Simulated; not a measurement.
# Metal on semiconductor: SiC/NbC, part 2 of 2

Wanted: barrier heights, local density of states and T(E) for SiC/NbC. The semiconductor is SiC zinc blende(111), undoped, with its far face capped by hydrogen, and the metal is NbC rock salt(111), in direct contact. After relaxation the nearest pair at the metal is Nb–Si at 3.01 Å, at a slant. The common net has a side of 3.097 Å, which strains the semiconductor by +0.0 % and the metal by -2.7 %, against typed lattice constants near PBE's. The first steps treat the bulk crystals alone.

PBE DFT, plane waves, PAW files (the session's first sound run).

So far. Step 4 (Relaxation): The largest force component on a free atom ends at 0.0080 eV/Å. At one or more of this run's solves the program warned of density in the dipole ramp over its bound, where dipole, forces and levels can be off. Step 5 (T(E) from the semiconductor into the metal, atomic …): The semiconductor's channels close between -0.80 and +0.60 eV.

### Step 6. The contact's transmission, atomic planes in the barrier 10, gap between the electrodes 15.13 Å

System of this step: SiC/NbC. The cell holds 38 atoms: 18 C, 12 Si, 7 Nb and 1 H. Its edges and angles: a = 3.097 Å, b = 3.097 Å, c = 61.755 Å, α = 90.0°, β = 90.0°, γ = 120.0°. Regions: left electrode, 14 atoms (7 C and 7 Si); barrier, 10 atoms (5 C and 5 Si); right electrode, 13 atoms (7 Nb and 6 C). Vacuum lies along c.

More semiconductor under the metal, by copies of a relaxed pair of planes.

File input.yaml:

```yaml
crystal:
  lattice:
    - [3.097, 0.0, 0.0]
    - [-1.5485, 2.6820806755, 0.0]
    - [0.0, 0.0, 61.7551331935]
  atoms:
    - { symbol: C, position: [0.66666667, 0.33333333, 0.1311631857] }
    - { symbol: Si, position: [0.0, 0.0, 0.1413989232] }
    - { symbol: C, position: [0.0, 0.0, 0.1721099426] }
    - { symbol: Si, position: [0.33333333, 0.66666667, 0.1823456802] }
    - { symbol: C, position: [0.33333333, 0.66666667, 0.2130566996] }
    - { symbol: Si, position: [0.66666667, 0.33333333, 0.2232924371] }
    - { symbol: C, position: [0.66666667, 0.33333333, 0.2540034566] }
    - { symbol: Si, position: [0.0, 0.0, 0.2642391941] }
[... 26 atom lines left out ...]
    - { symbol: Nb, position: [0.33333333, 0.66666667, 0.8440001891] }
    - { symbol: C, position: [0.66666667, 0.33333333, 0.865324644] }
    - { symbol: Nb, position: [0.0, 0.0, 0.8866490988] }
    - { symbol: H, position: [0.66666667, 0.33333333, 0.1133509012] }
kpoints:
  mp_grid: { grid: [12, 12, 1] }
scf:
  occupations: { method: fermi_dirac, width: 0.1 }
  max_iter: 150
hamiltonian:
  xc: pbe
efield:
  axis: 3
  dipole_correction: true
output:
  transmission:
    kmesh: [18, 18]
    e_range: [-2.5, 2.5]
    de: 0.05
    leads: [[5, 7], [30, 32]]
  dos: { projected: true, e_range: [-6, 5], de: 0.05 }
  write_potential: true
  write_density: true
  volumetric_format: npy
```

Launch:

```
$ dft run input.yaml --threads 4 --pin off --max-ram 10240MiB --backend cpu --events-out ev --progress --plain --runs-dir out
```

The job ended after 3.8 min (4 threads of Arm Neoverse V1, shared host; peak memory 2.7 GiB; 15 min of CPU time).

Numbers from this step:

| Quantity | Value |
| --- | --- |
| free energy | -44038.3759 eV |
| Fermi energy | 9.712 eV |
| potential step in the lower lead | 2.7 meV |

One spin. Transmission, zone mean against energy, zero at the Fermi level:

```
energy (eV)  transmission, zone mean
      -2.50                   0.0755
      -2.35                   0.0589
      -2.15                   0.0428
      -2.00                   0.0227
      -1.80                   0.0392
      -1.65                   0.0573
      -1.45                   0.0993
      -1.30                    0.132
      -1.20                    0.165
      -1.10                    0.129
      -0.95                   0.0174
      -0.80                        0
      -0.60                        0
      -0.45                        0
      -0.25                        0
      -0.10                        0
       0.00                        0
       0.10                        0
       0.25                        0
       0.45                        0
       0.60                   5.3e-4
       0.80                  0.00328
       0.95                  0.00457
       1.10                  0.00838
       1.30                   0.0107
       1.45                   0.0113
       1.65                   0.0326
       1.75                   0.0536
       1.80                   0.0362
       2.00                   0.0935
       2.15                   0.0956
       2.30                    0.130
       2.35                    0.129
       2.50                    0.124
```

One spin. The open channels, zone mean by energy, zero at the Fermi level:

```
energy (eV)  lower lead  upper lead
      -2.50        1.58       0.667
      -2.35        1.52       0.537
      -2.25        1.41       0.444
      -2.10        1.35       0.426
      -1.95        1.21       0.315
      -1.80       0.972       0.370
      -1.70       0.824       0.312
      -1.55       0.657       0.404
      -1.40       0.509       0.543
      -1.30       0.435       0.599
      -1.15       0.306       0.657
      -1.00       0.157       0.787
      -0.90       0.120       0.861
      -0.75           0       0.917
      -0.60           0       0.892
      -0.45           0        1.08
      -0.35           0        1.08
      -0.20           0        1.12
      -0.05           0        1.09
       0.00           0        1.13
       0.05           0        1.17
       0.20           0        1.31
       0.35           0        1.37
       0.45           0        1.40
       0.60     0.00926        1.40
       0.75      0.0278        1.43
       0.90      0.0648        1.56
       1.00      0.0648        1.73
       1.15       0.120        1.69
       1.30       0.176        1.69
       1.40       0.176        1.60
       1.55       0.213        1.75
       1.70       0.306        1.78
       1.80       0.306        1.91
       1.95       0.343        2.15
       2.10       0.361        2.04
       2.25       0.472        1.72
       2.35       0.528        1.65
       2.50       0.528        1.51
```

Projected DOS an atom over height of the atomic layer and energy from the Fermi level. Layers: H C Si C Si C Si C Si C Si C Si C Si C Si C Si C Si C Si C Si Nb C Nb C Nb C Nb C Nb C Nb C Nb; projections on atoms miss part of the total, and the computed bands can run out at the top of the range; a column is the mean of 3 neighbouring layers, the last of those left over.

Ten even steps from '_' (0.00 states/eV) to '@' (1.57 states/eV), each cell a mean:
```
....::..::..::..--......::
....::..::..::..--::..::::
................----::--::
..__________..__::##**%%**
____..__..______--**--**==
________________--**==##**
________________--**--++##
________________::==::====
________________::--::----
________________--::::::--
________________::::..::**
________________........++
..............::::......--
..::..::..::..::::........
::==::--::==::--::..______
::==::--::------..........
::------::--::--::::::::--
..==------------====--==**
::--::--::--::--**@@@@@@**
::::::::::::::::==######++
::::::::::::::::::------::
::::::::..::::::::::----::
```
Columns: height of the atomic layer (Å) from 7.94 to 54.1 (not evenly spaced); rows upwards: energy from the Fermi level (eV) from -6 to 5.

The semiconductor's channels close between -0.85 and +0.60 eV. In the worse lead the potential repeats within 74 meV, which the program flags as too much for a lead, so the metal lead, which has this step, is on the short side. At one or more of this run's solves the program warned of density in the dipole ramp over its bound, where dipole, forces and levels can be off.

### Step 7. The first cell with another functional

This step: PBEsol DFT, plane waves, PAW files; ballistic transmission by layer matching between semi-infinite leads.

System of this step: SiC/NbC. The cell holds 34 atoms: 16 C, 10 Si, 7 Nb and 1 H. Cell: a = 3.097 Å, b = 3.097 Å, c = 56.694 Å, α = 90.0°, β = 90.0°, γ = 120.0°. Regions: left electrode, 14 atoms (7 C and 7 Si); barrier, 6 atoms (3 C and 3 Si); right electrode, 13 atoms (7 Nb and 6 C). Vacuum lies along c.

The first cell is run again with another functional of like gap, which tests the alignment more than the gap.

File input.yaml:

```yaml
crystal:
  lattice:
    - [3.097, 0.0, 0.0]
    - [-1.5485, 2.6820806755, 0.0]
    - [0.0, 0.0, 56.6936776116]
  atoms:
    - { symbol: C, position: [0.66666667, 0.33333333, 0.1428730741] }
    - { symbol: Si, position: [0.0, 0.0, 0.1540226301] }
    - { symbol: C, position: [0.0, 0.0, 0.1874754449] }
    - { symbol: Si, position: [0.33333333, 0.66666667, 0.1986250009] }
    - { symbol: C, position: [0.33333333, 0.66666667, 0.2320778157] }
    - { symbol: Si, position: [0.66666667, 0.33333333, 0.2432273717] }
    - { symbol: C, position: [0.66666667, 0.33333333, 0.2766801865] }
    - { symbol: Si, position: [0.0, 0.0, 0.2878297425] }
[... 22 atom lines left out ...]
    - { symbol: Nb, position: [0.66666667, 0.33333333, 0.8300729551] }
    - { symbol: C, position: [0.0, 0.0, 0.8533011986] }
    - { symbol: Nb, position: [0.33333333, 0.66666667, 0.8765294422] }
    - { symbol: H, position: [0.66666667, 0.33333333, 0.1234705578] }
kpoints:
  mp_grid: { grid: [12, 12, 1] }
scf:
  occupations: { method: fermi_dirac, width: 0.1 }
  max_iter: 150
hamiltonian:
  xc: pbesol
efield:
  axis: 3
  dipole_correction: true
output:
  transmission:
    kmesh: [18, 18]
    e_range: [-2.5, 2.5]
    de: 0.05
    leads: [[5, 7], [26, 28]]
  dos: { projected: true, e_range: [-6, 5], de: 0.05 }
  write_potential: true
  write_density: true
  volumetric_format: npy
```

Run time: 3.4 min. Hardware: 4 threads; peak memory 2.3 GiB.

Numbers from this step:

```yaml
free_energy: -41656.7141 eV
fermi_energy: 9.567 eV
potential_step_in_the_lower_lead: 1 meV
```

One spin. Transmission, zone mean against energy, zero at the Fermi level:

| energy (eV) | transmission, zone mean |
| --- | --- |
| -2.400 | 0.0643 |
| -2.200 | 0.0458 |
| -2.000 | 0.0260 |
| -1.800 | 0.0417 |
| -1.600 | 0.0577 |
| -1.400 | 0.135 |
| -1.200 | 0.186 |
| -1.000 | 0.0665 |
| -0.800 | 0.00573 |
| -0.600 | 0 |
| -0.400 | 0 |
| -0.200 | 0 |
| 0.000 | 0 |
| 0.200 | 0 |
| 0.400 | 0 |
| 0.600 | 7.5e-4 |
| 0.800 | 0.00430 |
| 1.000 | 0.00641 |
| 1.200 | 0.0112 |
| 1.400 | 0.0123 |
| 1.600 | 0.0215 |
| 1.750 | 0.0553 |
| 1.800 | 0.0418 |
| 2.000 | 0.103 |
| 2.200 | 0.114 |
| 2.350 | 0.143 |
| 2.400 | 0.139 |

One spin. Table of open channels, zone mean by energy, zero at the Fermi level:

| energy (eV) | lower lead | upper lead |
| --- | --- | --- |
| -2.50 | 1.61 | 0.704 |
| -2.35 | 1.56 | 0.574 |
| -2.25 | 1.50 | 0.444 |
| -2.10 | 1.35 | 0.444 |
| -1.95 | 1.30 | 0.315 |
| -1.80 | 1.10 | 0.370 |
| -1.70 | 0.972 | 0.312 |
| -1.55 | 0.75 | 0.404 |
| -1.40 | 0.583 | 0.506 |
| -1.30 | 0.472 | 0.599 |
| -1.15 | 0.380 | 0.657 |
| -1.00 | 0.287 | 0.787 |
| -0.90 | 0.157 | 0.880 |
| -0.75 | 0.00926 | 0.917 |
| -0.60 | 0 | 0.892 |
| -0.45 | 0 | 1.08 |
| -0.35 | 0 | 1.08 |
| -0.20 | 0 | 1.12 |
| -0.05 | 0 | 1.09 |
| 0.00 | 0 | 1.13 |
| 0.05 | 0 | 1.17 |
| 0.20 | 0 | 1.31 |
| 0.35 | 0 | 1.37 |
| 0.45 | 0 | 1.40 |
| 0.60 | 0.00926 | 1.38 |
| 0.75 | 0.0648 | 1.43 |
| 0.90 | 0.0648 | 1.56 |
| 1.00 | 0.120 | 1.73 |
| 1.15 | 0.139 | 1.69 |
| 1.30 | 0.176 | 1.71 |
| 1.40 | 0.176 | 1.62 |
| 1.55 | 0.213 | 1.67 |
| 1.70 | 0.306 | 1.78 |
| 1.80 | 0.306 | 1.90 |
| 1.95 | 0.343 | 2.13 |
| 2.10 | 0.361 | 2.04 |
| 2.25 | 0.472 | 1.74 |
| 2.35 | 0.528 | 1.67 |
| 2.50 | 0.602 | 1.55 |

Projected DOS an atom over height of the atomic layer and energy from the Fermi level. Layers: H C Si C Si C Si C Si C Si C Si C Si C Si C Si C Si Nb C Nb C Nb C Nb C Nb C Nb C Nb; projections on atoms miss part of the total, and the computed bands can run out at the top of the range; a column is the mean of 3 neighbouring layers, the last of those left over.

Ten even steps from '0' (0.00 states/eV) to '9' (2.05 states/eV), each cell a mean:
```
111111221112
111111121112
011111132222
000000034746
000000042335
000000043537
000000042439
000000031325
000000022214
000000031214
000000021109
000000011117
010101120115
121212111112
132222210000
132222111111
132223211122
132223243244
121212167773
111211155652
111111122221
111111122221
```
Columns: height of the atomic layer (Å) from 7.94 to 49.7 (not evenly spaced); rows upwards: energy from the Fermi level (eV) from -6 to 5.

The semiconductor's channels close between -0.75 and +0.55 eV. In the worse lead the potential repeats within 74 meV, which the program flags as too much for a lead, so the metal lead, which has this step, is on the short side. At one or more of this run's solves the program warned of density in the dipole ramp over its bound, where dipole, forces and levels can be off.

### Step 8. A check of the settings

This step: PBE DFT, plane waves, PAW files; ballistic transmission by layer matching between semi-infinite leads; changed: kpoints.mp_grid.grid = [12, 11, 2].

The setting was drawn as a possible misstep, on purpose. Where the input is shown as a difference, that is against the step before, not the twin.

input.yaml, as its differences from that of step 7:

```diff
@@ -41,3 +41,3 @@
 kpoints:
-  mp_grid: { grid: [12, 12, 1] }
+  mp_grid: { grid: [12, 11, 2] }
 scf:
@@ -46,3 +46,3 @@
 hamiltonian:
-  xc: pbesol
+  xc: pbe
 efield:
```

Wall time 10 min (4 threads); peak memory 5.4 GiB.

Residual by cycle:

cycle, log10 residual and a bar from the least value:
```
        1        0.9 ##############################
        3       -0.1 ##########################
        4       -0.7 #######################
        6       -1.9 ##################
        8       -2.0 ##################
        9       -2.0 ##################
       11       -2.4 ################
       12       -2.6 ###############
       14       -3.7 ###########
       16       -4.6 #######
       17       -5.0 #####
       19       -6.3
```

The run was cut off at its time limit.

After 19 cycles the residual stands at 4.8e-7.

The fault put into the input: a mesh that breaks the symmetry (kpoints.mp_grid.grid = [12, 11, 2]).

### Step 9. Outcome

| Item | Value |
| --- | --- |
| valence edge of the semiconductor lead against the Fermi level, 6 planes | -0.80 eV |
| conduction edge of the semiconductor lead against the Fermi level, 6 planes | +0.60 eV |
| valence edge of the semiconductor lead against the Fermi level, 10 planes | -0.85 eV |
| conduction edge of the semiconductor lead against the Fermi level, 10 planes | +0.60 eV |
| valence edge of the semiconductor lead against the Fermi level, PBEsol | -0.75 eV |
| conduction edge of the semiconductor lead against the Fermi level, PBEsol | +0.55 eV |

What this shows: The metal's Fermi level lies in the gap of the semiconductor, 0.60 eV under the first conduction channel and 0.80 eV over the last valence one, as read in the lead, away from the contact; bands can bend on the way there. The edges are read from the typed mesh and energy grid, to 0.05 eV at best. Adding 4 atomic planes to the layer under the metal moves the conduction edge by +0.00 eV, about one grid step or less. PBEsol moves the edges to -0.75 and +0.55 eV, 1.30 eV apart on the grid against 1.40 eV. The semiconductor is undoped and only a few nanometres thick, with its far face capped by hydrogen. A semilocal functional narrows gaps, and the two barriers add up to the gap, so their sum is too small. No spin-orbit coupling, phonons, disorder or image charges enter; the interfaces are ordered, one cell wide and lattice-matched by strain. Semilocal gaps are too small, which can bring a band edge of the barrier nearer to the Fermi level than it is.

[Logs are printed without paths, hosts, clocks, repeated set-up lines and the standing remarks that a program may print on its own settings, such as how far it seeks lower states.]

[Hosts, paths, dates, database ids (printed as entryN), source tags and the programs' standing remarks are cut or masked in the printed files.]
